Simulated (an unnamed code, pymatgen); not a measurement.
# CaCo₃: calculated diffraction lines

Space group P6_3/mmc (no. 194), a = 6.1781 Å, c = 3.9373 Å.

| site | atom | x | y | z |
| --- | --- | --- | --- | --- |
| 6h | Co | 0.2512 | 0.1256 | 3/4 |
| 2d | Ca | 2/3 | 1/3 | 1/4 |

A made-up structure: cell and coordinates come from a PBEsol relaxation of a made-up starting structure.

Predict the lines for Cu Kα (mean) X-rays, λ = 1.54184 Å, 0° to 95° (lines of intensity 0.1 or more), with no thermal factor.

```
2θ (°)   d (Å)      I  hkl
16.569  5.3504   84.5  100
28.139  3.1712    1.3  101
28.903  3.0891    1.3  110
33.497  2.6752   24.0  200
40.778  2.2128  100.0  201
44.818  2.0223   19.5  210
46.108  1.9687   22.9  002
49.324  1.8476    9.4  102
50.752  1.7989   10.6  211
51.222  1.7835    2.0  300
55.338  1.6602    0.3  112
56.658  1.6246   30.2  301
58.182  1.5856    8.7  202
59.885  1.5445    6.4  220
62.599  1.4839    0.4  310
66.256  1.4106   10.9  212
67.446  1.3886   14.1  311
70.387  1.3376    2.3  400
71.361  1.3217    1.4  302
74.990  1.2665    0.8  401
77.814  1.2275    8.4  320
78.753  1.2152    5.3  222
81.169  1.1850    0.3  312
81.730  1.1783   11.0  203
82.275  1.1718    1.1  321
82.643  1.1676    0.7  410
87.055  1.1194    3.0  411
88.340  1.1064    2.4  402
88.895  1.1009    1.9  213
92.180  1.0701    1.9  500
93.656  1.0571    7.0  303
```

The strongest lines are 201 at 40.78°, 100 at 16.57° and 301 at 56.66°. These are simulated lines (pymatgen; kinematic powder X-ray diffraction, neutral independent atoms without anomalous dispersion, Lorentz-polarisation factor of an unpolarised beam without monochromator).

Intensity goes as |F|² × multiplicity × Lorentz-polarisation factor, with F = Σ f exp(−B s²) × Σ exp 2πi(hx + ky + lz) over the elements, s = sin θ/λ (f in electrons):

| hkl | s (Å⁻¹) | Co: f·T × phase sum | Ca: f·T × phase sum | abs F | m | LP | I |
| --- | --- | --- | --- | --- | --- | --- | --- |
| 201 | 0.226 | 20.19 × (-4.03) | 13.55 × (-1.73) | 104.8 | 12 | 13.8 | 100.0 |
| 101 | 0.158 | 22.63 × (-0.84) | 15.51 × (1.73) | 7.9 | 12 | 31.0 | 1.3 |
| 100 | 0.093 | 24.97 × (2.80) | 17.56 × (-1.00) | 52.4 | 6 | 93.4 | 84.5 |

For 201, |F| is 71 % of what all atoms in phase would give; for 101 it is 5 %.

Q: Which lines appear with neutrons of λ = 2.52 Å between 0° and 90°, and how strong are they (lines of intensity 1 or more; isotropic B of 1.52 Å² (Co) and 1.14 Å² (Ca))?

```tsv
2θ (°)	d (Å)	I	hkl
27.242	5.3504	4.3	100
46.822	3.1712	22.3	101
48.145	3.0891	15.2	110
56.197	2.6752	20.5	200
69.420	2.2128	100.0	201
77.080	2.0223	24.0	210
79.588	1.9687	24.3	002
85.997	1.8476	1.0	102
```

The strongest lines are 201 at 69.42°, 002 at 79.59° and 210 at 77.08°. These are simulated lines (pymatgen; kinematic powder neutron diffraction, constant wavelength, bound coherent scattering lengths of natural elements, Lorentz factor 1/(sin² θ cos θ), nuclear scattering alone).

Intensity goes as |F|² × multiplicity × Lorentz factor, with F = Σ b exp(−B s²) × Σ exp 2πi(hx + ky + lz) over the elements, s = sin θ/λ (b in fm):

| hkl | s (Å⁻¹) | Co: b·T × phase sum | Ca: b·T × phase sum | abs F | m | L | I |
| --- | --- | --- | --- | --- | --- | --- | --- |
| 201 | 0.226 | 2.30 × (-4.03) | 4.43 × (-1.73) | 17.0 | 12 | 3.8 | 100.0 |
| 102 | 0.271 | 2.23 × (-2.80) | 4.32 × (1.00) | 1.9 | 12 | 2.9 | 1.0 |
| 002 | 0.254 | 2.26 × (-6.00) | 4.37 × (-2.00) | 22.3 | 2 | 3.2 | 24.3 |

For 201, |F| is 75 % of what all atoms in phase would give; for 102 it is 9 %.

Scattering powers: Co Z = 27, b = 2.49 fm and Ca Z = 20, b = 4.7 fm.

Measured cost of the runs behind these results (CaCo3), all on 4 threads of Intel Xeon Platinum 8488C (Sapphire Rapids), shared host:

| program | run | level | atoms | k-mesh | cutoff | wall time |
| --- | --- | --- | --- | --- | --- | --- |
| pymatgen | X-ray powder pattern | – | – | – | – | 1.1 s |
| pymatgen | neutron powder pattern | – | – | – | – | 1.1 s |
| unnamed code | cell relaxation | PBEsol, spin-polarised | 8 | 6×6×6 | 420 eV | 2.3 min |

[Logs are printed without paths, hosts, clocks, repeated set-up lines and the standing remarks that a program may print on its own settings, such as how far it seeks lower states.]

[A formula made up here can match a known compound.]
